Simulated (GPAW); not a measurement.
# Ta chain with an O atom bridging one bond: current against bias, fitted and tested on a withheld row

System: Ta chain with an O atom bridging one bond, 14 Ta and 1 O in the cell. Cell as run: a = 9.000, b = 9.000, c = 33.800 Å, angles 90.0, 90.0, 90.0°, 15 atoms. From the study “A Ta chain with an O atom bridging one bond: converging a transmission”.

Method: GPAW LCAO, PAW setups; Landauer transmission from Green's functions with principal layers (ASE), zero bias; GPAW LCAO, PAW setups; Landauer transmission from Green's functions with principal layers (ASE), zero bias (GPAW 26.7.0). Settings shared by all rows: DZP basis, PBE, grid spacing 0.18 Å, smearing width 0.1 eV, energies (-3, 3, 0.075) eV, broadening 0.0001 eV, 1×1×3 SCF mesh, 10 k-points along the leads, period 12 Å, temperature 300 K. The geometry was built from estimated bond lengths and not relaxed, so the numbers describe this model structure. The run had no spin polarisation, so a magnetic state, which chains and small molecules with open shells often have, wasn't tested. Spin-orbit coupling is left out, which matters for the heavy atoms here. The currents use the zero-bias T(E) throughout, which holds only while the bias is small against the distance to the nearest feature.

Current through one cell, from the zero-bias transmission. not self-consistent under bias; the bias window is split evenly.

Computed values, one withheld:

```
bias (V)  current (μA)
     0.1          34.1
     0.2          67.9
     0.5         162.9
       1             ?
     1.5         438.8
       2         562.6
```

What current should the row at bias = 1 V hold? Fit a suitable law to the other rows.

**Law.** With a transmission fixed at zero bias and a window split evenly, the current is odd in the bias: the first term is the conductance and the next ones follow the change of the transmission across the window. In symbols, I = c1 V + c3 V³ + c5 V⁵, with current in μA.

**Fit.** Least squares on 5 rows gives c1 = 333.509, c3 = -24.886 and c5 = 2.9589.

```
bias (V)  computed     fit  computed − fit
     0.1      34.1   33.33            0.77
     0.2      67.9   66.50            1.40
     0.5     162.9  163.74           -0.84
     1.5     438.8  438.74            0.06
       2     562.6  562.61           -0.01
```

In this fit the linear term is a conductance of 4.3 G₀ (G₀ = 77.48 μS).

**Prediction.** At bias = 1 V the law predicts 311.58 μA. The computed value is 305.6 μA, 5.98 below the prediction (1.9 % of it). The row lies between fitted rows, so this is an interpolation. The miss is 7.4 times the rms residual of the fit, 0.81.

Cost of the run (GPAW, transmission, PBE, LCAO, Ta14O, 15 atoms, k-mesh 1×1×3, basis dzp, transverse mesh 1×1): 3.9 min of wall time on 2 threads of Intel Xeon 6975P-C (Granite Rapids), shared host.

[Logs are printed without paths, hosts, clocks, repeated set-up lines and the standing remarks that a program may print on its own settings, such as how far it seeks lower states.]

[Hosts, paths, dates, database ids (printed as entryN), source tags and the programs' standing remarks are cut or masked in the printed files.]
